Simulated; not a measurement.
## Gap series from Pb(100) / 4.75 Å vacuum / Pb(100)

Wanted: the decay constant and apparent barrier from a series of gaps about Pb(100) / 4.75 Å vacuum / Pb(100).

Main program and level: unnamed code; plane-wave DFT, LDA, PAW files; density and current solved under bias between two reservoirs (Landauer), atoms on ideal sites; PAW set soft_1.

## (1) Set-up

The cell holds 20 atoms: 20 Pb. Cell: a = 3.501 Å, b = 3.501 Å, c = 63.307 Å, α = 90.0°, β = 90.0°, γ = 90.0°. It derives from Pb. Regions: left lead, 10 atoms (10 Pb); right lead, 10 atoms (10 Pb). Vacuum lies along c.

## (2) Gap of 4.75 Å

The density is solved on a 6×6 mesh with one point along the slab's normal, since vacuum closes the cell; the transmission takes a finer 16×16 mesh, because tunnelling weighs small parts of the zone. The current is taken at 300 K, and the energy step of 0.036 eV resolves that Fermi function; the density is filled with the wider smearing of 0.1 eV, which the coarser mesh needs. The outer part of each lead acts as a reservoir.

The input, input.yaml:

```yaml
crystal:
  lattice:
    - [3.5007442523, 0.0, 0.0]
    - [0.0, 3.5007442523, 0.0]
    - [0.0, 0.0, 63.3072]
  atoms:
    - { symbol: Pb, position: [0.0, 0.0, 0.1105719413] }
    - { symbol: Pb, position: [0.5, 0.5, 0.1496733389] }
    - { symbol: Pb, position: [0.0, 0.0, 0.1887747365] }
    - { symbol: Pb, position: [0.5, 0.5, 0.2278761342] }
    - { symbol: Pb, position: [0.0, 0.0, 0.2669775318] }
    - { symbol: Pb, position: [0.5, 0.5, 0.3060789294] }
    - { symbol: Pb, position: [0.0, 0.0, 0.345180327] }
    - { symbol: Pb, position: [0.5, 0.5, 0.3842817247] }
    - { symbol: Pb, position: [0.0, 0.0, 0.4233831223] }
    - { symbol: Pb, position: [0.5, 0.5, 0.4624845199] }
    - { symbol: Pb, position: [0.5, 0.5, 0.5375154801] }
    - { symbol: Pb, position: [0.0, 0.0, 0.5766168777] }
    - { symbol: Pb, position: [0.5, 0.5, 0.6157182753] }
    - { symbol: Pb, position: [0.0, 0.0, 0.654819673] }
    - { symbol: Pb, position: [0.5, 0.5, 0.6939210706] }
    - { symbol: Pb, position: [0.0, 0.0, 0.7330224682] }
    - { symbol: Pb, position: [0.5, 0.5, 0.7721238658] }
    - { symbol: Pb, position: [0.0, 0.0, 0.8112252635] }
    - { symbol: Pb, position: [0.5, 0.5, 0.8503266611] }
    - { symbol: Pb, position: [0.0, 0.0, 0.8894280587] }
kpoints:
  mp_grid: { grid: [6, 6, 1] }
hamiltonian:
  xc: lda
  pseudopotentials: { kind: paw, paw: { folder: soft_1 }, xc_functional: pbe }
scf:
  occupations: { method: fermi_dirac, width: 0.1 }
  max_iter: 80
output:
  current_voltage:
    leads: [[4, 6], [14, 16]]
    bias: [0.6]
    kmesh: [16, 16]
    de: 0.036
    electrode_ends: [9, 10]
  write_potential: true
  write_density: true
  volumetric_format: npy
  elf: true
```

Run with:

```
$ dft run input.yaml --threads 4 --pin off --max-ram 15360MiB --backend cpu --events-out ev --progress --plain --runs-dir out
```

Numbers of over 12 decimals in the logs are rounded to 6 here.

The log of the run:

```text
Engine: dft, aarch64-unknown-linux-gnu
Pseudopotentials: kind: paw
Pseudopotential: Pb, paw, valence charge 14, recommended cutoff 420 eV (normal), soft_1/Pb.paw
Functional definition: SPW92
  exchange = slater_x
  correlation = pw_c
Crystal: 20 atoms, lattice volume = 775.843 Å³
Basis set: ecut = 420 eV, 15087 PW (Γ)
Bands: 168, of which v1, the nominal top of the filled ones, is band 140 counted from 1 (139 counted from 0)
Symmetry: 16 space group operations
Space group: P4/mmm (ITA 123), of the structure as read, at distance tolerance 9.2e-5 Å
k-points: 10 of 36
Non-local potential: Pb, projectors of the file, l = 0: 2, l = 1: 2, l = 2: 2, l = 3: 1
PAW form: soft (Blöchl's): semilocal exchange-correlation on the pseudo side does not see the compensation charge
PAW frozen core: Pb, regenerated for the run's functional, and the local potential with it (the file was generated under x = pbe(κ = 0.804, μ = 0.219515), c = pbe(β = 0.066725))
PAW one-centre angular grid: Pb, 590 points (default); XC on 64 Gauss nodes
Initial density: superposition of atomic densities (neutral atoms: chi_scale 0, normalization atom)
Initial wavefunctions: pseudopotential atomic-orbital guess
Functional: x = slater, c = lda
iter 1 solved again at ethr=2.70e-3 eV; its pass at ethr=3.10e-3 eV (dr2=7.55e0 eV) is discarded
SCF iter   1: F=—  HF=-232081.411776 eV  |F-HF|=—  |Δ(HF+E_count)|=         —  Δρ=9.41e-3  dr2=7.82e0  ethr=2.70e-3  ⟨swp⟩=1.2  Hψ=8445  notcnv=0
preconditioner: auto → LDOS  [metal: Δε(μ)=0.092 eV  Ē_g=15.636 eV  σ=0.100 eV  W_gap=0.22  n_scr=162 (ndim 8)  ℏωp=22.3 eV  f_vac=0.185  D(μ)=12.86/eV (n_scr^D=34)  β→1.0]
SCF iter   2: F=—  HF=-232080.946229 eV  |F-HF|=—  |Δ(HF+E_count)|=   4.66e-1  Δρ=6.79e-3  dr2=1.04e0  ethr=2.70e-3  ⟨swp⟩=3.9  Hψ=4004  notcnv=0  defer=19
SCF iter   3: F=—  HF=-232080.820252 eV  |F-HF|=—  |Δ(HF+E_count)|=   1.26e-1  Δρ=1.42e-3  dr2=5.38e-2  ethr=3.70e-4  ⟨swp⟩=2.1  Hψ=3340  notcnv=0  defer=61
SCF iter   4: F=—  HF=-232080.811553 eV  |F-HF|=—  |Δ(HF+E_count)|=   8.70e-3  Δρ=4.33e-4  dr2=4.21e-3  ethr=1.92e-5  ⟨swp⟩=2.1  Hψ=2938  notcnv=0  defer=61
SCF iter   5: F=—  HF=-232080.811216 eV  |F-HF|=—  |Δ(HF+E_count)|=   3.37e-4  Δρ=1.77e-4  dr2=3.33e-4  ethr=1.50e-6  ⟨swp⟩=2.1  Hψ=2852  notcnv=0  defer=61
SCF iter   6: F=—  HF=-232080.811156 eV  |F-HF|=—  |Δ(HF+E_count)|=   6.00e-5  Δρ=2.12e-5  dr2=8.06e-6  ethr=1.19e-7  ⟨swp⟩=2.1  Hψ=2900  notcnv=0  defer=61
SCF iter   7: F=—  HF=-232080.811585 eV  |F-HF|=—  |Δ(HF+E_count)|=   4.29e-4  Δρ=4.43e-6  dr2=5.41e-7  ethr=2.88e-9  ⟨swp⟩=2.4  Hψ=2993  notcnv=0  defer=61
SCF iter   8: F=-232080.811585 eV  HF=-232080.811585 eV  |F-HF|=6.61e-8  |Δ(HF+E_count)|=   3.49e-8  Δρ=1.91e-6  dr2=7.66e-8  ethr=3.57e-11  ⟨swp⟩=8.5  Hψ=7198  notcnv=0
SCF 1 converged in 8 iterations: F = -232080.811585 eV  dr2 = 7.66e-8
  greatest PAW one-centre occupation: 0.979 electrons in one spin orbital (limit 2), on the Pb atom at site 10 (counted from 0), in its partial waves of l = 2
bias +0 V, iteration  1: dr2 1.04e-2 eV, mean Fermi level 7.6347 eV
bias +0 V, iteration  2: dr2 4.47e-4 eV, mean Fermi level 7.6364 eV
bias +0 V, iteration  3: dr2 1.63e-4 eV, mean Fermi level 7.6364 eV
bias +0 V, iteration  4: dr2 1.49e-5 eV, mean Fermi level 7.6365 eV
bias +0 V, iteration  5: dr2 1.95e-6 eV, mean Fermi level 7.6365 eV
bias +0 V, iteration  6: dr2 2.61e-8 eV, mean Fermi level 7.6365 eV
bias +0.6 V, iteration  1: dr2 1.67e2 eV, mean Fermi level 7.6046 eV
bias +0.6 V, iteration  2: dr2 2.09e1 eV, mean Fermi level 7.6332 eV
bias +0.6 V, iteration  3: dr2 2.61e-1 eV, mean Fermi level 7.6413 eV
bias +0.6 V, iteration  4: dr2 2.38e-2 eV, mean Fermi level 7.6391 eV
bias +0.6 V, iteration  5: dr2 1.07e-3 eV, mean Fermi level 7.6390 eV
bias +0.6 V, iteration  6: dr2 8.03e-5 eV, mean Fermi level 7.6389 eV
bias +0.6 V, iteration  7: dr2 1.25e-4 eV, mean Fermi level 7.6388 eV
bias +0.6 V, iteration  8: dr2 2.74e-5 eV, mean Fermi level 7.6388 eV
bias +0.6 V, iteration  9: dr2 2.27e-6 eV, mean Fermi level 7.6388 eV
bias +0.6 V, iteration 10: dr2 1.24e-7 eV, mean Fermi level 7.6388 eV
bias +0.6 V, iteration 11: dr2 4.76e-9 eV, mean Fermi level 7.6388 eV
transmission: 158 of 1530 steps passed
transmission: 306 of 1530 steps passed
[...]
transmission: 1530 of 1530 steps passed
WARN: The output density's exchange-correlation potential varies sharply where the density is thin. Do not read a vacuum level from v_tot or v_xc, or from such a field of the output density. On a cell that repeats whose density bears no net charge and no dipole along the vacuum's axis use v_es (v_loc + v_h of the components); under efield.dipole_correction with no amplitude use v_es + v_field, which holds any externa [...]
SCF converged after 8 iterations
Free energy (F): -232080.811585 eV
Harris-Foulkes:  -232080.811585 eV  (|F-HF|=6.61e-8)
Internal energy: -232080.343729 eV  (E = F + TS)
E sigma→0 (E₀):  -232080.577657 eV
Entropy (-TS):   -0.467855 eV (-23.393 meV/atom)
Fermi energy:    7.633904 eV
--- Per-component energies (eV) ---
  E_band       = -1664.772522
  E_kinetic    = 5871.499510
  E_local      = -191796.495459  (includes V_loc(G=0)·N_el)
  E_nonlocal   = 6184.379048
  E_hartree    = 93142.051152
  E_xc         = -4087.289750
  E_vxc        = -2776.835200  (∫ρ·V_xc dr)
  E_paw        = -201784.383398  (= ΣΔE_a)
  E_vpaw       = -5431.426839  (= ΣTr[D̂ρ^β])
  E_aug_tail   = -0.000138  (compensation charges beyond the density's cutoff)
  E_ewald      = 60391.447784
  E_core_change = -1.552481  (= ΣΔE_core)
  E_smearing   = -0.467855  (= −TS)
  E_closure    = -0.000000  (closes the sum)
  Σ components = -232080.811585   (vs F -232080.811585, Δ=0.00e0)
--- Band table (eV; the first three rows and the last of 10) ---
  k-point 0: bands = [... 136 lower, 9.8346, 9.8346, 9.8366, 9.8366, 10.1967, 10.1967, 10.2014, 10.2014, ... 24 higher]
  k-point 1: bands = [... 136 lower, 8.4341, 8.5536, 8.9193, 9.0233, 9.2496, 9.4052, 9.8882, 9.9906, ... 24 higher]
  k-point 2: bands = [... 136 lower, 6.9192, 6.9634, 7.1370, 7.3019, 7.8052, 7.8813, 8.1973, 8.3475, ... 24 higher]
  k-point 9: bands = [... 136 lower, 5.9585, 5.9585, 5.9733, 5.9733, 6.6167, 6.6167, 6.6384, 6.6384, ... 24 higher]
--- Current–voltage curve ---
  leads      : [4, 6] from 7.00 to 29.28 and [14, 16] from 34.03 to 56.31 Å, reservoirs outside 21.18 and 42.13
  electrodes : end at 29.28 and 34.03 Å
  density    : 213 bands, filled at a thermal energy of 1.000e-1 eV; current at 300 K
  bias (V)   current (A)   every other point   every other energy   edges, levels   drop (V)   electrons moved   misfit (meV)   iterations
        +0      0.0000e0            0.0000e0             0.0000e0        0.0000e0     +0.000            0.00e0           47.2   6
      +0.6     1.2246e-5           1.2896e-5            1.2252e-5       2.1444e-9     +0.540           1.48e-2           54.9   11
  At 0 V the conductance is 2.2450e-5 S, 1.8319e14 S/m².
```

Wall time 7.1 min (4 threads of Arm Neoverse V2, shared host); peak memory 4.9 GiB.

In the SCF lines HF is the Harris–Foulkes energy and dr2 the Hartree energy of the density residual, in eV; the loop may stop once dr2 is under the threshold and the program's other checks hold. Hψ counts applications of the Hamiltonian.

Numbers from this step:

- free energy: -232080.8116 eV
- energy at zero smearing: -232080.5777 eV
- Fermi energy: 7.634 eV
- conductance at 0 V: 1.83e14 S/m²
- conductance at 0 V per cell: 0.2897 G₀
- current at 0.6 V: 1.22e-5 A
- voltage drop at 0.6 V: 0.5397 V
- cell area: 12.26 Å²
- I/V at the lowest positive bias, per cell: 0.2634 G₀

Cell area 12.255 Å². The current through one cell, I by bias:

| bias (V) | current through one cell, I (μA) |
| --- | --- |
| 0.000 | 0 |
| 0.600 | 12.2 |

Curves for up to five of the biases; the window between the two Fermi levels is ±V/2. Transmission per spin, zone mean against energy, zero at the mean Fermi level; read off at these points:

| energy (eV) | 0 V | 0.6 V |
| --- | --- | --- |
| -0.576 | - | 0.223 |
| -0.540 | - | 0.229 |
| -0.504 | - | 0.224 |
| -0.468 | - | 0.229 |
| -0.432 | - | 0.236 |
| -0.360 | - | 0.237 |
| -0.324 | - | 0.237 |
| -0.288 | 0.266 | 0.237 |
| -0.252 | 0.272 | 0.238 |
| -0.216 | 0.273 | 0.236 |
| -0.180 | 0.276 | 0.237 |
| -0.144 | 0.281 | 0.236 |
| -0.108 | 0.284 | 0.244 |
| -0.072 | 0.286 | 0.254 |
| -0.036 | 0.287 | 0.273 |
| 0.000 | 0.290 | 0.292 |
| 0.036 | 0.291 | 0.290 |
| 0.072 | 0.294 | 0.277 |
| 0.108 | 0.298 | 0.274 |
| 0.144 | 0.312 | 0.270 |
| 0.180 | 0.342 | 0.276 |
| 0.216 | 0.320 | 0.279 |
| 0.252 | 0.321 | 0.279 |
| 0.288 | 0.323 | 0.288 |
| 0.324 | - | 0.293 |
| 0.360 | - | 0.297 |
| 0.432 | - | 0.313 |
| 0.468 | - | 0.316 |
| 0.504 | - | 0.329 |
| 0.540 | - | 0.338 |
| 0.576 | - | 0.339 |

Open channels of the leads at 0 V, zone mean against energy, zero at the Fermi level:

| energy (eV) | channels left | channels right |
| --- | --- | --- |
| -0.288 | 1.48 | 1.48 |
| -0.252 | 1.53 | 1.53 |
| -0.216 | 1.53 | 1.53 |
| -0.180 | 1.53 | 1.53 |
| -0.144 | 1.53 | 1.53 |
| -0.108 | 1.53 | 1.53 |
| -0.072 | 1.53 | 1.53 |
| -0.036 | 1.53 | 1.53 |
| 0.000 | 1.56 | 1.56 |
| 0.036 | 1.56 | 1.56 |
| 0.072 | 1.53 | 1.53 |
| 0.108 | 1.53 | 1.53 |
| 0.144 | 1.62 | 1.62 |
| 0.180 | 1.62 | 1.62 |
| 0.216 | 1.64 | 1.64 |
| 0.252 | 1.61 | 1.61 |
| 0.288 | 1.58 | 1.58 |

Hartree potential energy less that at 0 V, planar mean, 0.6 V against z:

| z (Å) | Hartree potential energy less that at 0 V, planar mean, 0.6 V (eV) |
| --- | --- |
| 0.0 | -0.0045 |
| 2.5 | 0.137 |
| 5.0 | 0.269 |
| 7.5 | 0.303 |
| 10.0 | 0.299 |
| 12.5 | 0.296 |
| 15.0 | 0.290 |
| 17.5 | 0.280 |
| 20.0 | 0.274 |
| 22.5 | 0.272 |
| 25.0 | 0.264 |
| 27.5 | 0.249 |
| 30.0 | 0.247 |
| 32.5 | -0.179 |
| 35.0 | -0.269 |
| 37.5 | -0.256 |
| 40.0 | -0.265 |
| 42.5 | -0.265 |
| 45.0 | -0.268 |
| 47.5 | -0.278 |
| 50.0 | -0.292 |
| 52.5 | -0.294 |
| 55.0 | -0.297 |
| 57.5 | -0.291 |
| 60.0 | -0.191 |
| 62.5 | -0.0505 |

Valence density in the ca plane at fractional y = 0.000, with atoms of Pb within 0.2 Å of it. It is the smooth field of the valence electrons, not physical close to the nuclei.

Values in e/Å³, 5 rows by 16 columns, each cell a mean:
```
1.1 3.9 0.5 0.1 0.1 1.3 3.9 0.4 0.1 0.1 1.4 3.8 0.4 0.0 0.0 0.0
0.2 0.5 0.1 0.1 0.1 0.2 0.5 0.1 0.1 0.1 0.2 0.5 0.1 0.0 0.0 0.0
0.1 0.1 0.1 0.1 0.1 0.1 0.1 0.1 0.1 0.1 0.1 0.1 0.0 0.0 0.0 0.0
0.4 1.0 0.2 0.1 0.1 0.4 1.0 0.2 0.1 0.1 0.4 1.0 0.1 0.0 0.0 0.0
1.5 5.2 0.6 0.1 0.1 1.7 5.1 0.6 0.1 0.1 1.9 5.0 0.5 0.0 0.0 0.0
```
Columns run along c (16.0 Å, from fractional 0.72 to 0.97 of the cell), rows up along a (3.5 Å). Atoms in or near the plane, at fractional coordinates: Pb at (0.73, 0.00), Pb at (0.81, 0.00), Pb at (0.89, 0.00).

Electrostatic potential energy in the ca plane at fractional y = 0.000, with atoms of Pb within 0.2 Å of it. With pseudopotentials it is smooth inside the atoms' cores, unlike the true potential.

Ten even steps from '0' (-35 eV) to '9' (12 eV), each cell a mean:
```
72000058999998610101799999984000048999999999
86100379999999840015899999997200278999999999
98766899999999986678999999998766789999999999
99999999999999999899999999999999999999999999
99999999999999999999999999999999999999999999
99888899999999998889999999999888899999999999
97423689999999863247899999998533589999999999
84000168999999720003799999985000058999999999
72011058999998600101699999983011038999999999
```
Columns run along c (16.0 Å, from fractional 0.72 to 0.97 of the cell; values clipped at the 3rd and 97th percentile), rows up along a (3.5 Å). Atoms in or near the plane, at fractional coordinates: Pb at (0.73, 0.00), Pb at (0.81, 0.00), Pb at (0.89, 0.00).

ELF in the ca plane at fractional y = 0.000, with atoms of Pb within 0.2 Å of it. It is the smooth field of the valence electrons, not physical close to the nuclei.

Ten even steps from '0' (0.00) to '9' (0.47), each cell a mean:
```
78401786321236882038863223468511599974100000
68877975322235788788743233457877999863100000
56788764333334678887533334456788888631000000
45555543444444455555433334445566654311000000
44444443444444444444333334445555543210000000
46677654333344567766433334455677776421000000
67899875333334689998643333456889999752100000
78634886322235785369753223468743799973100000
78300686421236871028863223568400499974200000
```
Columns run along c (16.0 Å, from fractional 0.72 to 0.97 of the cell), rows up along a (3.5 Å). Atoms in or near the plane, at fractional coordinates: Pb at (0.73, 0.00), Pb at (0.81, 0.00), Pb at (0.89, 0.00).

I/V at 0.6 V is 0.2634 G0 per cell.

By hand: at 0.6 V the transmission averages 0.264 per spin between −V/2 and V/2, so I ≈ G0 T V = 7.748×10⁻⁵ S × 0.264 × 0.6 V = 1.2e-5 A, against 1.2e-5 A from the program's sum.

[end of part 1 of 2]

[Logs are printed without paths, hosts, clocks, repeated set-up lines and the standing remarks that a program may print on its own settings, such as how far it seeks lower states.]

[Hosts, paths, dates, database ids (printed as entryN), source tags and the programs' standing remarks are cut or masked in the printed files.]
